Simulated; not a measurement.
# The stack of 1T-ZrS2 under 1T-SnSTe, shifted by a third of the diagonal between two gates

Aim: charge, voltage and capacitance of the stack of 1T-ZrS2 under 1T-SnSTe, shifted by a third of the diagonal in a field-effect set-up.

Program: an electronic-structure code. Level of theory: plane-wave DFT, PBEsol-D3(BJ), built-in PAW, in the first sound run; inputs show where later runs differ. Results are calculated unless marked as measured.

### Step 1. Set-up

The cell holds 6 atoms: 3 S, 1 Zr, 1 Te and 1 Sn. Its edges and angles: a = 3.711 Å, b = 3.711 Å, c = 48.431 Å, α = 90.0°, β = 90.0°, γ = 120.0°. Regions: layer 1: 1T-ZrS2, 3 atoms (2 S and 1 Zr); layer 2: 1T-SnSTe, 3 atoms (1 Te, 1 Sn and 1 S). Vacuum lies along c.

### Step 2. Relaxation

The starting cell is a guess, so the in-plane lattice and the atoms are relaxed first, with the slab cut off from its images along the normal.

Input file input.yaml:

```yaml
crystal:
  lattice:
    - [3.71113825, 0.0, 0.0]
    - [-1.855569125, 3.2139400015, 0.0]
    - [0.0, 0.0, 48.4313269755]
  atoms:
    - { symbol: S, position: [0.6666666667, 0.3333333333, 0.4098586853] }
    - { symbol: Zr, position: [0.0, 0.0, 0.4423872605] }
    - { symbol: S, position: [0.3333333333, 0.6666666667, 0.4749158358] }
    - { symbol: Te, position: [0.0, 0.0, 0.5399563828] }
    - { symbol: Sn, position: [0.3333333333, 0.6666666667, 0.5716733675] }
    - { symbol: S, position: [0.6666666667, 0.3333333333, 0.5901413147] }
  periodic: [true, true, false]
kpoints:
  mp_grid: { grid: [12, 12, 1] }
hamiltonian:
  xc: pbesol
  dispersion: d3bj
scf:
  occupations: { method: fermi_dirac, width: 0.05 }
  convergence: { dr2_threshold: 1.0e-09 }
relax:
  f_tol: 0.004
  max_steps: 90
  cell: {}
output:
  write_potential: true
  write_density: true
  volumetric_format: npy
```

Run with:

```bash
dft run input.yaml --threads 4 --pin off --max-ram 12288MiB --backend cpu --events-out ev --progress --plain --runs-dir out
```

Numbers of over 12 decimals in the logs are rounded to 6 here.

What it wrote:

```text
Warning: relax.cell: scf.convergence.dr2_threshold = 1e-9 eV is looser than the 1.71007107239e-10 eV advised for a relaxation that steers and ends on the stress (1e-10 eV for each atom of the cell: 6, times the square of relax.cell.stress_2d_tol = 0.05 N/m over 18.7 Å (the atoms' height at the walk's start and 5 Å past either face), 2.669e-2 GPa, over a crystal's default 0.05). What an SCF threshold leaves in a stress goes as its square root, and in the free energy as the threshold itself, and one threshold admits the most on a small cell: [figures from the program's tests cut] Set scf.convergence.dr2_threshold to 1.71007107239e-10 eV or tighter. [rest of the remark cut]
Engine: dft, aarch64-unknown-linux-gnu
Pseudopotentials: kind: paw
Pseudopotential: S, paw, valence charge 6, recommended cutoff 420 eV (normal), S.paw
Pseudopotential: Zr, paw, valence charge 12, recommended cutoff 420 eV (normal), Zr.paw
Pseudopotential: Te, paw, valence charge 16, recommended cutoff 420 eV (normal), Te.paw
Pseudopotential: Sn, paw, valence charge 14, recommended cutoff 420 eV (normal), Sn.paw
Functional definition: PBEsol
  exchange = pbesol_x
  correlation = pbesol_c
Crystal: 6 atoms, lattice volume = 577.659 Å³
Basis set: ecut = 420 eV, 11345 PW (Γ), exchange–correlation on 50×50×648 points (8 copies of the dense FFT grid, shifted against one another)
Bands: 36, of which v1, the nominal top of the filled ones, is band 30 counted from 1 (29 counted from 0)
Symmetry: 6 space group operations
Space group: P3m1 (ITA 156), of the structure as read, at distance tolerance 8.3e-5 Å
k-points: 19 of 144 (time reversal used)
Non-local potential: S, projectors of the file, l = 0: 2, l = 1: 2, l = 2: 2
Non-local potential: Zr, projectors of the file, l = 0: 3, l = 1: 2, l = 2: 2, l = 3: 2
Non-local potential: Te, projectors of the file, l = 0: 2, l = 1: 2, l = 2: 2, l = 3: 2
Non-local potential: Sn, projectors of the file, l = 0: 2, l = 1: 2, l = 2: 2, l = 3: 2
PAW form: soft (Blöchl's): semilocal exchange-correlation on the pseudo side does not see the compensation charge
PAW frozen core: S, regenerated for the run's functional, and the local potential with it (the file was generated under x = pbe(κ = 0.804, μ = 0.219515), c = pbe(β = 0.066725))
PAW frozen core: Zr, regenerated for the run's functional, and the local potential with it (the file was generated under x = pbe(κ = 0.804, μ = 0.219515), c = pbe(β = 0.066725))
PAW frozen core: Te, regenerated for the run's functional, and the local potential with it (the file was generated under x = pbe(κ = 0.804, μ = 0.219515), c = pbe(β = 0.066725))
PAW frozen core: Sn, regenerated for the run's functional, and the local potential with it (the file was generated under x = pbe(κ = 0.804, μ = 0.219515), c = pbe(β = 0.066725))
PAW one-centre angular grid: S, 110 points (default); XC on 64 Gauss nodes
PAW one-centre angular grid: Zr, 590 points (default); XC on 64 Gauss nodes
PAW one-centre angular grid: Te, 590 points (default); XC on 64 Gauss nodes
PAW one-centre angular grid: Sn, 590 points (default); XC on 64 Gauss nodes
Initial density: superposition of atomic densities (neutral atoms: chi_scale 0, normalization atom), corrected by the library's trained network
Initial wavefunctions: pseudopotential atomic-orbital guess
Functional: x = pbesol(κ = 0.804, μ = 0.123457), c = pbesol(β = 0.046)
SCF iter   1: F=—  HF=-19638.615981 eV  |F-HF|=—  |Δ(HF+E_count)|=         —  Δρ=2.60e-3  dr2=1.63e-1  ethr=1.77e-3  ⟨swp⟩=20.1  Hψ=5519  notcnv=0
preconditioner: auto → Resta (q_TF=auto, 1.871 Å⁻¹)  ε∞=2.2  [insulator: Δε(μ)=0.574 eV  Ē_g=8.034 eV  σ=0.050 eV  W_gap=0.99  n_scr=28 (ndim 8)  ℏωp=8.7 eV  f_vac=0.743  D(μ)=0.01/eV (n_scr^D=0)  ε∞_Penn≈2.2  vacuum switching on, ρ_ref=4.7e-3 e/Å³]
SCF iter   2: F=—  HF=-19638.598406 eV  |F-HF|=—  |Δ(HF+E_count)|=   1.76e-2  Δρ=1.67e-3  dr2=5.07e-1  ethr=2.72e-4  ⟨swp⟩=4.6  Hψ=1668  notcnv=0  defer=11  recentre
preconditioner: auto → LDOS  [metal: Δε(μ)=0.042 eV  Ē_g=7.921 eV  σ=0.050 eV  W_gap=0.20  n_scr=28 (ndim 8)  ℏωp=8.7 eV  f_vac=0.743  D(μ)=1.91/eV (n_scr^D=10)  β→1.0]
SCF iter   3: F=—  HF=-19638.593053 eV  |F-HF|=—  |Δ(HF+E_count)|=   5.35e-3  Δρ=1.32e-3  dr2=8.29e-2  ethr=2.72e-4  ⟨swp⟩=3.8  Hψ=1327  notcnv=0  defer=12
SCF iter   4: F=—  HF=-19638.581335 eV  |F-HF|=—  |Δ(HF+E_count)|=   1.17e-2  Δρ=5.32e-4  dr2=1.94e-2  ethr=1.38e-4  ⟨swp⟩=2.7  Hψ=1015  notcnv=0  defer=12
SCF iter   5: F=—  HF=-19638.579965 eV  |F-HF|=—  |Δ(HF+E_count)|=   1.37e-3  Δρ=1.57e-4  dr2=2.99e-4  ethr=3.24e-5  ⟨swp⟩=2.7  Hψ=1022  notcnv=0  defer=11
SCF iter   6: F=—  HF=-19638.580053 eV  |F-HF|=—  |Δ(HF+E_count)|=   8.81e-5  Δρ=1.07e-4  dr2=1.44e-4  ethr=4.99e-7  ⟨swp⟩=3.5  Hψ=1582  notcnv=0  defer=10
SCF iter   7: F=—  HF=-19638.580069 eV  |F-HF|=—  |Δ(HF+E_count)|=   1.59e-5  Δρ=6.62e-5  dr2=2.23e-4  ethr=2.41e-7  ⟨swp⟩=2.7  Hψ=1435  notcnv=0  defer=10
SCF iter   8: F=—  HF=-19638.580052 eV  |F-HF|=—  |Δ(HF+E_count)|=   1.71e-5  Δρ=4.06e-5  dr2=6.38e-5  ethr=2.41e-7  ⟨swp⟩=1.9  Hψ=832  notcnv=0  defer=10
SCF iter   9: F=—  HF=-19638.580067 eV  |F-HF|=—  |Δ(HF+E_count)|=   1.56e-5  Δρ=1.43e-5  dr2=2.08e-6  ethr=1.06e-7  ⟨swp⟩=2.4  Hψ=1092  notcnv=0  defer=10
SCF iter  10: F=—  HF=-19638.580216 eV  |F-HF|=—  |Δ(HF+E_count)|=   1.49e-4  Δρ=7.10e-6  dr2=1.54e-6  ethr=3.46e-9  ⟨swp⟩=3.1  Hψ=1556  notcnv=0  defer=10
SCF iter  11: F=—  HF=-19638.580216 eV  |F-HF|=—  |Δ(HF+E_count)|=   7.63e-8  Δρ=4.46e-6  dr2=3.79e-7  ethr=2.57e-9  ⟨swp⟩=1.7  Hψ=864  notcnv=0  defer=10
SCF iter  12: F=—  HF=-19638.580216 eV  |F-HF|=—  |Δ(HF+E_count)|=   4.11e-8  Δρ=1.22e-6  dr2=1.68e-8  ethr=6.32e-10  ⟨swp⟩=2.6  Hψ=1248  notcnv=0  defer=10
SCF iter  13: F=—  HF=-19638.580216 eV  |F-HF|=—  |Δ(HF+E_count)|=   4.33e-9  Δρ=3.02e-7  dr2=1.32e-9  ethr=2.80e-11  ⟨swp⟩=3.2  Hψ=1435  notcnv=0  defer=10
SCF iter  14: F=-19638.580216 eV  HF=-19638.580216 eV  |F-HF|=1.19e-9  |Δ(HF+E_count)|=   2.29e-9  Δρ=9.91e-8  dr2=2.32e-10  ethr=1.67e-12  ⟨swp⟩=12.4  Hψ=5626  notcnv=0
SCF 1 converged in 14 iterations: F = -19638.580216 eV  dr2 = 2.32e-10
  greatest PAW one-centre occupation: 0.999 electrons in one spin orbital (limit 2), on the Te atom at site 3 (counted from 0), in its partial waves of l = 2
relax step   1: F+E_penalty+E_count = -19638.58021570 eV  Δ(F+E_penalty+E_count) = +0.000e0 eV  max|allowed force component| = 5.558e0 eV/Å  Δτ_max = 0.0000 Å  P = +13.989 N/m  Ω = 577.659 Å³  fix = [c, alpha, beta]  reactions: c +0.000 N/m  (14 SCF iters, accepted)
Crystal: 6 atoms, lattice volume = 583.119 Å³
[...]
SCF iter   8: F=—  HF=-19641.244842 eV  |F-HF|=—  |Δ(HF+E_count)|=   1.44e-4  Δρ=2.28e-6  dr2=3.03e-8  ethr=3.83e-10  ⟨swp⟩=3.3  Hψ=1534  notcnv=0
SCF iter   9: F=—  HF=-19641.244842 eV  |F-HF|=—  |Δ(HF+E_count)|=   6.23e-8  Δρ=6.62e-7  dr2=5.37e-9  ethr=5.05e-11  ⟨swp⟩=3.2  Hψ=1480  notcnv=0
SCF iter  10: F=-19641.244842 eV  HF=-19641.244842 eV  |F-HF|=3.71e-9  |Δ(HF+E_count)|=   4.41e-9  Δρ=1.78e-7  dr2=1.56e-10  ethr=1.67e-12  ⟨swp⟩=12.8  Hψ=5615  notcnv=0
SCF 3 converged in 10 iterations: F = -19641.244842 eV  dr2 = 1.56e-10
relax step   3: F+E_penalty+E_count = -19641.24484222 eV  Δ(F+E_penalty+E_count) = -8.842e-1 eV  max|allowed force component| = 1.367e0 eV/Å  Δτ_max = 0.1947 Å  P = -0.413 N/m  Ω = 578.216 Å³  energy of the carried Pulay correction = -3.918e-5 eV  fix = [c, alpha, beta]  reactions: c -0.000 N/m  (10 SCF iters, accepted)
[...]
relax step   4: F+E_penalty+E_count = -19641.42375748 eV  Δ(F+E_penalty+E_count) = -1.789e-1 eV  max|allowed force component| = 5.898e-1 eV/Å  Δτ_max = 0.1715 Å  P = +0.541 N/m  Ω = 557.776 Å³  energy of the carried Pulay correction = +1.422e-3 eV  fix = [c, alpha, beta]  reactions: c +0.000 N/m  (10 SCF iters, accepted)
[...]
relax step   5: F+E_penalty+E_count = -19641.43418001 eV  Δ(F+E_penalty+E_count) = -1.042e-2 eV  max|allowed force component| = 2.635e-1 eV/Å  Δτ_max = 0.0171 Å  P = +0.360 N/m  Ω = 560.047 Å³  energy of the carried Pulay correction = +1.257e-3 eV  fix = [c, alpha, beta]  reactions: c +0.000 N/m  (8 SCF iters, accepted)
[...]
relax step   6: F+E_penalty+E_count = -19641.43787912 eV  Δ(F+E_penalty+E_count) = -3.699e-3 eV  max|allowed force component| = 2.687e-2 eV/Å  Δτ_max = 0.0251 Å  P = -0.168 N/m  Ω = 561.161 Å³  energy of the carried Pulay correction = +1.176e-3 eV  fix = [c, alpha, beta]  reactions: c -0.000 N/m  (8 SCF iters, accepted)
[...]
relax step   7: F+E_penalty+E_count = -19641.43805443 eV  Δ(F+E_penalty+E_count) = -1.753e-4 eV  max|allowed force component| = 9.936e-3 eV/Å  Δτ_max = 0.0068 Å  P = -0.024 N/m  Ω = 560.643 Å³  energy of the carried Pulay correction = +1.214e-3 eV  fix = [c, alpha, beta]  reactions: c -0.000 N/m  (7 SCF iters, accepted)
[...]
relax step   8: F+E_penalty+E_count = -19641.43809113 eV  Δ(F+E_penalty+E_count) = -3.670e-5 eV  max|allowed force component| = 3.709e-3 eV/Å  Δτ_max = 0.0019 Å  P = -0.008 N/m  Ω = 560.382 Å³  energy of the carried Pulay correction = +1.233e-3 eV  fix = [c, alpha, beta]  reactions: c -0.000 N/m  (7 SCF iters, accepted)
Initial wavefunctions: pseudopotential atomic-orbital guess (no wavefunctions were taken with the density)
iter 1 solved again at ethr=2.33e-7 eV; its pass at ethr=3.10e-3 eV (dr2=1.40e-4 eV) is discarded
SCF iter   1: F=—  HF=-19641.437154 eV  |F-HF|=—  |Δ(HF+E_count)|=         —  Δρ=1.38e-5  dr2=1.44e-7  ethr=2.33e-7  ⟨swp⟩=5.9  Hψ=8170  notcnv=0
preconditioner: auto → LDOS  [metal: Δε(μ)=0.127 eV  Ē_g=7.857 eV  σ=0.050 eV  W_gap=0.47  n_scr=28 (ndim 8)  ℏωp=8.9 eV  f_vac=0.737  D(μ)=1.63/eV (n_scr^D=10)  β→1.0]
SCF iter   2: F=—  HF=-19641.437339 eV  |F-HF|=—  |Δ(HF+E_count)|=   1.85e-4  Δρ=3.08e-6  dr2=6.49e-8  ethr=2.40e-10  ⟨swp⟩=4.9  Hψ=2307  notcnv=0
SCF iter   3: F=—  HF=-19641.437339 eV  |F-HF|=—  |Δ(HF+E_count)|=   2.66e-8  Δρ=9.63e-7  dr2=6.37e-9  ethr=1.08e-10  ⟨swp⟩=2.5  Hψ=1263  notcnv=0
SCF iter   4: F=-19641.437339 eV  HF=-19641.437339 eV  |F-HF|=5.02e-10  |Δ(HF+E_count)|=   1.39e-9  Δρ=2.29e-7  dr2=5.85e-10  ethr=1.67e-12  ⟨swp⟩=15.4  Hψ=7141  notcnv=0
SCF 9 converged in 4 iterations: F = -19641.437339 eV  dr2 = 5.85e-10
relax step   9: F+E_penalty+E_count = -19641.43733896 eV  Δ(F+E_penalty+E_count) = +7.522e-4 eV  max|allowed force component| = 3.578e-3 eV/Å  Δτ_max = 0.0000 Å  P = -0.031 N/m  Ω = 560.382 Å³  fix = [c, alpha, beta]  reactions: c -0.000 N/m  stress off target by 3.10e-2 N/m on what of the cell is left free  SCF on the basis re-selected at this cell (its energy is not comparable with the rows above)  (4 SCF iters)
basis re-selected at this cell: Δ(F+E_penalty+E_count) = +7.522e-4 eV, ΔP = -0.023 N/m vs the last step (what re-selecting the basis moved, of the pressure what is left beyond the Pulay correction that the steps carried, after the strain that the cell walked since its last selection, with what the two solves' SCF thresholds leave and, on support functions, any second-order correction that the steps lacked; it is no m [...]
WARN: The output density's exchange-correlation potential varies sharply where the density is thin. Do not read a vacuum level from v_tot or v_xc, or from such a field of the output density. On a cell that repeats whose density bears no net charge and no dipole along the vacuum's axis use v_es (v_loc + v_h of the components); under efield.dipole_correction with no amplitude use v_es + v_field, which holds any externa [...]
SCF converged after 4 iterations
Free energy (F): -19641.437339 eV
Harris-Foulkes:  -19641.437339 eV  (|F-HF|=5.02e-10)
Internal energy: -19641.423397 eV  (E = F + TS)
E sigma→0 (E₀):  -19641.430368 eV
Entropy (-TS):   -0.013942 eV (-2.324 meV/atom)
Fermi energy:    -5.282956 eV
--- Per-component energies (eV) ---
  E_band       = -1354.488888
  E_kinetic    = 1023.738010
  E_local      = -245673.238870  (includes V_loc(G=0)·N_el)
  E_nonlocal   = -171.501087
  E_hartree    = 122478.424380
  E_xc         = -952.306316
  E_vxc        = -654.815384  (∫ρ·V_xc dr)
  E_paw        = -13305.028069  (= ΣΔE_a)
  E_vpaw       = -835.518914  (= ΣTr[D̂ρ^β])
  E_aug_tail   = -0.000162  (compensation charges beyond the density's cutoff)
  E_ewald      = 116959.214062
  E_disp       = -1.736569  (pairwise vdW)
  E_core_change = 1.011223  (= ΣΔE_core)
  E_smearing   = -0.013942  (= −TS)
  E_closure    = 0.000000  (closes the sum)
  Σ components = -19641.437339   (vs F -19641.437339, Δ=0.00e0)
--- Forces (eV/Å), atoms counted from 1 ---
  atom   1  S     -0.00000000    -0.00000000    -0.00030158
  atom   2  Zr    -0.00000000    -0.00000000    -0.00005445
  atom   3  S      0.00000000     0.00000000     0.00020029
  atom   4  Te     0.00000000     0.00000000    -0.00119740
  atom   5  Sn    -0.00000000    -0.00000000     0.00357710
  atom   6  S     -0.00000000    -0.00000000    -0.00222663
  max |Σ_I F_I| component: 2.67e-6 eV/Å
--- 2D stress c σ (N/m, compression-positive) ---
       -0.031009       0.000000      -0.000000
        0.000000      -0.031009       0.000000
       -0.000000       0.000000      -0.000000
  P = ½ c Tr σ = -0.0310 N/m
--- Band table (eV; the first three rows and the last of 19) ---
  k-point 0: bands = [... 26 lower, -6.4358, -6.4358, -4.7305, -4.7305, -4.5270, -4.5270, -4.2834, -3.7050, ... 2 higher]
  k-point 1: bands = [... 26 lower, -6.7333, -6.6412, -5.2703, -4.7295, -4.6283, -4.4189, -3.9879, -3.5590, ... 2 higher]
  k-point 2: bands = [... 26 lower, -7.0128, -7.0085, -6.2256, -5.0436, -4.7090, -3.9415, -3.8253, -3.3323, ... 2 higher]
  k-point 18: bands = [... 26 lower, -8.1973, -8.1677, -7.7653, -6.8461, -4.9932, -3.9677, -3.2130, -3.1532, ... 2 higher]
  the weakly bound empty levels are not read free of the cell's end (no_gap_told)
--- Relaxed structure (8 steps of the walk, 8 accepted, 1 SCFs on fresh bases) ---
  F+E_penalty+E_count = -19641.43733896 eV   max|allowed force component| = 3.578e-3 eV/Å   (the final SCF, on the basis selected at the relaxed cell)
  cell:  # Å, volume = 560.3823 Å³
    - [3.655222, -2.0693289358817357e-18, 0]
    - [-1.827611, 3.165515, 0]
    - [0, 0, 48.4313269755]
  atoms:
    - { symbol: S, position: [0.666667, 0.333333, 0.412436] }
    - { symbol: Zr, position: [-2.3646853695575356e-19, 0, 0.441898] }
    - { symbol: S, position: [0.333333, 0.666667, 0.471936] }
    - { symbol: Te, position: [-4.880187691021296e-18, 0, 0.529852] }
    - { symbol: Sn, position: [0.333333, 0.666667, 0.571266] }
    - { symbol: S, position: [0.666667, 0.333333, 0.601545] }
```

Run time: 1.7 min. Hardware: 4 threads of Arm Neoverse V2, shared host; peak memory 1.1 GiB; 6.5 min of CPU time.

The steps of the relaxation:

| step | energy less that of the first step (eV) | largest force component (eV/Å) | volume (Å³) |
| --- | --- | --- | --- |
| 1 | 0.0000 | 5.5584 | 577.66 |
| 2 | -1.7805 | 3.7939 | 583.12 |
| 3 | -2.6646 | 1.3665 | 578.22 |
| 4 | -2.8435 | 0.5898 | 557.78 |
| 5 | -2.8540 | 0.2635 | 560.05 |
| 6 | -2.8577 | 0.0269 | 561.16 |
| 7 | -2.8578 | 0.0099 | 560.64 |
| 8 | -2.8579 | 0.0037 | 560.38 |
| 9* | -2.8571 | 0.0036 | 560.38 |

Relaxation steps marked * repeat the geometry before them on a plane-wave basis chosen anew for their cell, so energy and pressure can jump there.

Forces are held to the 6 operations that the run works with; a distortion that breaks them can't arise in this run.

```csv
cell as run,before,after,change
a (Å),3.711,3.655,-1.5 %
b (Å),3.711,3.655,-1.5 %
```

The atoms that moved most (Å, along periodic axes as changes of fractional coordinates times the final cell, across vacuum about the mean position):

```
atom     dx     dy      dz  length
  S6  0.000  0.000   0.552   0.552
 Te4  0.000  0.000  -0.489   0.489
  S3  0.000  0.000  -0.144   0.144
  S1  0.000  0.000   0.125   0.125
 Zr2  0.000  0.000  -0.024   0.024
 Sn5  0.000  0.000  -0.020   0.020
```

The relaxed structure:

```xyz
6
Lattice="3.6552 0.0000 0.0000 -1.8276 3.1655 0.0000 0.0000 0.0000 48.4313" Properties=species:S:1:pos:R:3
S     1.8276    1.0552   19.9748
Zr    0.0000    0.0000   21.4017
S     0.0000    2.1103   22.8565
Te    0.0000    0.0000   25.6614
Sn    0.0000    2.1103   27.6672
S     1.8276    1.0552   29.1336
```

Numbers from this step:

* energy at zero smearing: -19641.4304 eV

The lattice constant a goes from 3.711 to 3.655 Å.

(Part 1 of 3 ends here.)

[Logs are printed without paths, hosts, clocks, repeated set-up lines and the standing remarks that a program may print on its own settings, such as how far it seeks lower states.]

[Hosts, paths, dates, database ids (printed as entryN), source tags and the programs' standing remarks are cut or masked in the printed files.]

[Maps of the electrostatic potential energy from the program leave out the sawtooth potential of an applied field or a dipole correction, so their vacuum need not be flat; planar profiles and work functions include it.]
